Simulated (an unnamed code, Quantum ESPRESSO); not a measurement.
# 5 layers of MgO(001) between Pd(100) leads: ballistic transmission, part 3 of 4

How well does the junction conduct in the ballistic limit? It is: 5 layers of MgO(001) between Pd(100) leads.

Quantum ESPRESSO 7.5; plane-wave DFT, LDA, GBRV ultrasoft pseudopotentials; cross-check by the unnamed code with PAW datasets.

So far. Step 2 (Self-consistent run): The run needed 50 iterations to bring the estimated error under 1e-07 Ry; the largest force on any atom, held or free, is 1.27 eV/Å.

## Step 4: Transmission with pwcond.x

Level of this step: transmission by pwcond, lead and junction from one cell; plane-wave DFT, LDA, GBRV ultrasoft pseudopotentials (Quantum ESPRESSO).

cond.w.in reads:

```
&inputcond
  outdir = './out'
  prefixt = 'scf'
  tran_file = 'cond.w.dat'
  bdl = 2.8284271247
  bds = 16.0516828704
  ikind = 1
  ewind = 2.0
  epsproj = 0.001
  nz1 = 7
  energy0 = 0.4
  denergy = -0.4
/
21
  0.00000000 0.00000000 0.01000000
  0.00000000 0.10000000 0.04000000
  0.00000000 0.20000000 0.04000000
  0.00000000 0.30000000 0.04000000
  0.00000000 0.40000000 0.04000000
  0.00000000 0.50000000 0.02000000
  0.10000000 0.10000000 0.04000000
  0.10000000 0.20000000 0.08000000
  0.10000000 0.30000000 0.08000000
  0.10000000 0.40000000 0.08000000
  0.10000000 0.50000000 0.04000000
  0.20000000 0.20000000 0.04000000
  0.20000000 0.30000000 0.08000000
  0.20000000 0.40000000 0.08000000
  0.20000000 0.50000000 0.04000000
  0.30000000 0.30000000 0.04000000
  0.30000000 0.40000000 0.08000000
  0.30000000 0.50000000 0.04000000
  0.40000000 0.40000000 0.04000000
  0.40000000 0.50000000 0.04000000
  0.50000000 0.50000000 0.01000000
3
```

Launch:

```console
$ OMP_NUM_THREADS=1 mpirun -n 4 pwcond.x -in cond.w.in > cond.w.out
```

The log of the run:

```text
[banner, memory and clock lines left out]
Program PWCOND v.7.5 starts
[citation notice left out]

[...]
./out/scf.save/

[...]
negative rho (up, down):  1.253E+00 0.000E+00
     Reading collected, re-writing distributed wavefunctions

===== INPUT FILE containing all the regions =====

     GEOMETRY:

     lattice parameter (alat)  =       5.2648  a.u.
     the volume                =    2342.3988 (a.u.)^3
     the cross section         =      27.7179 (a.u.)^2
     l of the unit cell        =      16.0517 (alat)
     number of atoms/cell      =           27
     number of atomic types    =            3

     crystal axes: (cart. coord. in units of alat)
               a(1) = (  1.0000  0.0000  0.0000 )
               a(2) = (  0.0000  1.0000  0.0000 )
               a(3) = (  0.0000  0.0000 16.0517 )

   Cartesian axes

     site n.     atom                  positions (alat units)
          1        Pd     tau(  1)=(  0.0000  0.0000 16.0517  )
          2        Pd     tau(  2)=(  0.5000  0.5000  0.7071  )
          3        Pd     tau(  3)=(  0.0000  0.0000  1.4142  )
          4        Pd     tau(  4)=(  0.5000  0.5000  2.1213  )
          5        Pd     tau(  5)=(  0.0000  0.0000  2.8284  )
          6        Pd     tau(  6)=(  0.5000  0.5000  3.5355  )
          7        Pd     tau(  7)=(  0.0000  0.0000  4.2426  )
          8        Pd     tau(  8)=(  0.5000  0.5000  4.9497  )
          9        O      tau(  9)=(  0.5000  0.5000  5.7394  )
         10        Mg     tau( 10)=(  0.0000  0.0000  5.7394  )
         11        O      tau( 11)=(  0.0000  0.0000  6.5291  )
         12        Mg     tau( 12)=(  0.5000  0.5000  6.5291  )
         13        O      tau( 13)=(  0.5000  0.5000  7.3187  )
         14        Mg     tau( 14)=(  0.0000  0.0000  7.3187  )
         15        O      tau( 15)=(  0.0000  0.0000  8.1084  )
         16        Mg     tau( 16)=(  0.5000  0.5000  8.1084  )
         17        O      tau( 17)=(  0.5000  0.5000  8.8981  )
         18        Mg     tau( 18)=(  0.0000  0.0000  8.8981  )
         19        Pd     tau( 19)=(  0.5000  0.5000  9.6877  )
         20        Pd     tau( 20)=(  0.0000  0.0000 10.3948  )
         21        Pd     tau( 21)=(  0.5000  0.5000 11.1019  )
         22        Pd     tau( 22)=(  0.0000  0.0000 11.8090  )
         23        Pd     tau( 23)=(  0.5000  0.5000 12.5161  )
         24        Pd     tau( 24)=(  0.0000  0.0000 13.2233  )
         25        Pd     tau( 25)=(  0.5000  0.5000 13.9304  )
         26        Pd     tau( 26)=(  0.0000  0.0000 14.6375  )
         27        Pd     tau( 27)=(  0.5000  0.5000 15.3446  )

     nr1s                      =           24
     nr2s                      =           24
     nr3s                      =          360
     nr1sx                     =           24
     nr2sx                     =           24
     nr3sx                     =          360
     nr1                       =           24
     nr2                       =           24
     nr3                       =          384
     nr1x                      =           24
     nr2x                      =           24
     nr3x                      =          384

 _______________________________
  Radii of nonlocal spheres:

     type       ibeta     ang. mom.          radius (alat units)
       Pd         1         0                    0.4540
       Pd         2         0                    0.4540
       Pd         3         1                    0.4540
       Pd         4         1                    0.4540
       Pd         5         2                    0.4540
       Pd         6         2                    0.4540
       O          1         0                    0.2380
       O          2         0                    0.2380
       O          3         1                    0.2380
       O          4         1                    0.2380
       O          5         2                    0.2380
       Mg         1         0                    0.2877
       Mg         2         0                    0.2877
       Mg         3         0                    0.2877
       Mg         4         1                    0.2877
       Mg         5         1                    0.2877
       Mg         6         2                    0.2877
       Mg         7         2                    0.2877
----- General information -----

--- T calc. with identical leads (ikind=1) ---

     nrx                       =           24
     nry                       =           24
     nz1                       =            7

     energy0               =         4.0E-01
     denergy               =        -4.0E-01
     nenergy               =          3
     ecut2d                =         4.0E+01
     ewind                 =         2.0E+00
     epsproj               =         1.0E-03

     number of k_|| points=   21
                       cryst. coord.
        k(    1) = (   0.0000000   0.0000000), wk =   0.0100000
        k(    2) = (   0.0000000   0.1000000), wk =   0.0400000
[...]
k(   21) = (   0.5000000   0.5000000), wk =   0.0100000
----- Information about left/right lead -----

     nocros                   =           18
     noins                    =           54
     norb                     =           90
     norbf                    =          412
     nrz                      =           63

      iorb      type   ibeta   ang. mom.   m       position (alat)
        1        1       1        0        1   taunew(   1)=(  0.0000  0.0000  0.0000)
        2        1       2        0        1   taunew(   2)=(  0.0000  0.0000  0.0000)
[...]
90        1       6        2        5   taunew(  90)=(  0.0000  0.0000  2.8284)
----- Information about scattering region -----

     noins                    =          376
     norb                     =          412
     norbf                    =          412
     nrz                      =          297

      iorb      type   ibeta   ang. mom.   m       position (alat)
        1        1       1        0        1   taunew(   1)=(  0.0000  0.0000  0.0000)
        2        1       2        0        1   taunew(   2)=(  0.0000  0.0000  0.0000)
[...]
412        1       6        2        5   taunew( 412)=(  0.0000  0.0000 13.2233)
 ngper, shell number =           89          15
 ngper, n2d =           89          31
---  E-Ef =    0.4000000  k =    0.0000000   0.0000000
---  ie =          1  ik =          1
 Nchannels of the left tip =            2
 Right moving states:
   k1(2pi/a)   k2(2pi/a)   E-Ef (eV)
   0.3412077   0.0000000   0.4000000
   0.4487518  -0.0000035   0.4000000
 Left moving states:
   k1(2pi/a)   k2(2pi/a)   E-Ef (eV)
  -0.3412077   0.0000000   0.4000000
  -0.4487518  -0.0000035   0.4000000

 to transmit
 Band j to band i transmissions and reflections:
    j         i     |T_ij|^2    |R_ij|^2

    1 -->     1     0.00000     1.00000
    1 -->     2     0.00000     0.00000
   Total T_j, R_j =    0.00000  1.00000

    2 -->     1     0.00000     0.00000
    2 -->     2     0.00657     0.99343
   Total T_j, R_j =    0.00657  0.99343

E-Ef(ev), T(x2 spins) =    0.4000000   0.0131403
---  E-Ef =    0.0000000  k =    0.0000000   0.0000000
---  ie =          2  ik =          1
 Nchannels of the left tip =            4
 Right moving states:
   k1(2pi/a)   k2(2pi/a)   E-Ef (eV)
  -0.3027996  -0.0000006   0.0000000
   0.3878525  -0.0000038   0.0000000
  -0.3906519  -0.0000031   0.0000000
  -0.3906519  -0.0000031   0.0000000
 Left moving states:
   k1(2pi/a)   k2(2pi/a)   E-Ef (eV)
   0.3027996  -0.0000006   0.0000000
  -0.3878525  -0.0000038   0.0000000
   0.3906519  -0.0000031   0.0000000
   0.3906519  -0.0000031   0.0000000

 to transmit
 Band j to band i transmissions and reflections:
    j         i     |T_ij|^2    |R_ij|^2

    1 -->     1     0.00000     1.00000
    1 -->     2     0.00000     0.00000
    1 -->     3     0.00000     0.00000
    1 -->     4     0.00000     0.00000
   Total T_j, R_j =    0.00000  1.00000

    2 -->     1     0.00000     0.00000
    2 -->     2     0.00399     0.99601
    2 -->     3     0.00000     0.00000
    2 -->     4     0.00000     0.00000
   Total T_j, R_j =    0.00399  0.99601

    3 -->     1     0.00000     0.00000
    3 -->     2     0.00000     0.00000
    3 -->     3     0.00000     0.05241
    3 -->     4     0.00000     0.94759
   Total T_j, R_j =    0.00000  1.00000

    4 -->     1     0.00000     0.00000
    4 -->     2     0.00000     0.00000
    4 -->     3     0.00000     0.94759
    4 -->     4     0.00000     0.05241
   Total T_j, R_j =    0.00000  1.00000

E-Ef(ev), T(x2 spins) =    0.0000000   0.0079793
---  E-Ef =   -0.4000000  k =    0.0000000   0.0000000
---  ie =          3  ik =          1
 Nchannels of the left tip =            4
 Right moving states:
   k1(2pi/a)   k2(2pi/a)   E-Ef (eV)
   0.3231564  -0.0000043  -0.4000000
   0.4065911  -0.0000006  -0.4000000
   0.4175800  -0.0000031  -0.4000000
   0.4175800  -0.0000031  -0.4000000
 Left moving states:
   k1(2pi/a)   k2(2pi/a)   E-Ef (eV)
  -0.3231564  -0.0000043  -0.4000000
  -0.4065911  -0.0000006  -0.4000000
  -0.4175800  -0.0000031  -0.4000000
  -0.4175800  -0.0000031  -0.4000000

 to transmit
 Band j to band i transmissions and reflections:
    j         i     |T_ij|^2    |R_ij|^2

    1 -->     1     0.00278     0.99722
    1 -->     2     0.00000     0.00000
    1 -->     3     0.00000     0.00000
    1 -->     4     0.00000     0.00000
   Total T_j, R_j =    0.00278  0.99722

    2 -->     1     0.00000     0.00000
    2 -->     2     0.00000     1.00000
    2 -->     3     0.00000     0.00000
    2 -->     4     0.00000     0.00000
   Total T_j, R_j =    0.00000  1.00000

    3 -->     1     0.00000     0.00000
    3 -->     2     0.00000     0.00000
    3 -->     3     0.00000     0.03527
    3 -->     4     0.00000     0.96473
   Total T_j, R_j =    0.00000  1.00000

    4 -->     1     0.00000     0.00000
    4 -->     2     0.00000     0.00000
    4 -->     3     0.00000     0.96473
    4 -->     4     0.00000     0.03527
   Total T_j, R_j =    0.00000  1.00000

E-Ef(ev), T(x2 spins) =   -0.4000000   0.0055602
 ngper, shell number =           91          47
 ngper, n2d =           91          32
[... further energies and points left out ...]
---  E-Ef =    0.4000000  k =    0.5000000   0.5000000
---  ie =          1  ik =         21
 Nchannels of the left tip =            0
 Right moving states:
   k1(2pi/a)   k2(2pi/a)   E-Ef (eV)
 Left moving states:
   k1(2pi/a)   k2(2pi/a)   E-Ef (eV)

 to transmit
          E-Ef(ev), T =    0.4000000   0.0000000
---  E-Ef =    0.0000000  k =    0.5000000   0.5000000
---  ie =          2  ik =         21
 Nchannels of the left tip =            4
 Right moving states:
   k1(2pi/a)   k2(2pi/a)   E-Ef (eV)
  -0.1877416  -0.0000040   0.0000000
  -0.1877416  -0.0000040   0.0000000
  -0.2554691  -0.0000096   0.0000000
  -0.2903374   0.0000000   0.0000000
 Left moving states:
   k1(2pi/a)   k2(2pi/a)   E-Ef (eV)
   0.1877416  -0.0000040   0.0000000
   0.1877416  -0.0000040   0.0000000
   0.2554691  -0.0000096   0.0000000
   0.2903374   0.0000000   0.0000000

 to transmit
 Band j to band i transmissions and reflections:
    j         i     |T_ij|^2    |R_ij|^2

    1 -->     1     0.00000     0.03138
    1 -->     2     0.00000     0.96862
    1 -->     3     0.00000     0.00000
    1 -->     4     0.00000     0.00000
   Total T_j, R_j =    0.00000  1.00000

    2 -->     1     0.00000     0.96862
    2 -->     2     0.00000     0.03138
    2 -->     3     0.00000     0.00000
    2 -->     4     0.00000     0.00000
   Total T_j, R_j =    0.00000  1.00000

    3 -->     1     0.00000     0.00000
    3 -->     2     0.00000     0.00000
    3 -->     3     0.00000     1.00000
    3 -->     4     0.00000     0.00000
   Total T_j, R_j =    0.00000  1.00000

    4 -->     1     0.00000     0.00000
    4 -->     2     0.00000     0.00000
    4 -->     3     0.00000     0.00000
    4 -->     4     0.00002     0.99998
   Total T_j, R_j =    0.00002  0.99998

E-Ef(ev), T(x2 spins) =    0.0000000   0.0000385
---  E-Ef =   -0.4000000  k =    0.5000000   0.5000000
---  ie =          3  ik =         21
 Nchannels of the left tip =            4
 Right moving states:
   k1(2pi/a)   k2(2pi/a)   E-Ef (eV)
  -0.2950394  -0.0000041  -0.4000000
  -0.2950394  -0.0000041  -0.4000000
   0.4861549   0.0000000  -0.4000000
  -0.4937157  -0.0000090  -0.4000000
 Left moving states:
   k1(2pi/a)   k2(2pi/a)   E-Ef (eV)
   0.2950394  -0.0000041  -0.4000000
   0.2950394  -0.0000041  -0.4000000
  -0.4861549   0.0000000  -0.4000000
   0.4937157  -0.0000090  -0.4000000

 to transmit
 Band j to band i transmissions and reflections:
    j         i     |T_ij|^2    |R_ij|^2

    1 -->     1     0.00000     0.03841
    1 -->     2     0.00000     0.96159
    1 -->     3     0.00000     0.00000
    1 -->     4     0.00000     0.00000
   Total T_j, R_j =    0.00000  1.00000

    2 -->     1     0.00000     0.96159
    2 -->     2     0.00000     0.03841
    2 -->     3     0.00000     0.00000
    2 -->     4     0.00000     0.00000
   Total T_j, R_j =    0.00000  1.00000

    3 -->     1     0.00000     0.00000
    3 -->     2     0.00000     0.00000
    3 -->     3     0.00000     1.00000
    3 -->     4     0.00000     0.00000
   Total T_j, R_j =    0.00000  1.00000

    4 -->     1     0.00000     0.00000
    4 -->     2     0.00000     0.00000
    4 -->     3     0.00000     0.00000
    4 -->     4     0.00000     1.00000
   Total T_j, R_j =    0.00000  1.00000

E-Ef(ev), T(x2 spins) =   -0.4000000   0.0000194
   T_tot     0.40000      0.33959E-03
   T_tot     0.00000      0.17999E-03
   T_tot    -0.40000      0.89688E-04

[...]
```

The run finished, but its numbers are not taken as the system's. The fault: channel counts that the second code doesn't bear out, a failure of the reduced basis or of the integration along z.

(Continued in part 4 of 4.)

[Logs are printed without paths, hosts, clocks, repeated set-up lines and the standing remarks that a program may print on its own settings, such as how far it seeks lower states.]

[Hosts, paths, dates, database ids (printed as entryN), source tags and the programs' standing remarks are cut or masked in the printed files.]

[Maps of the electrostatic potential energy from the unnamed code leave out the sawtooth potential of an applied field or a dipole correction, so their vacuum need not be flat; planar profiles and work functions include it.]
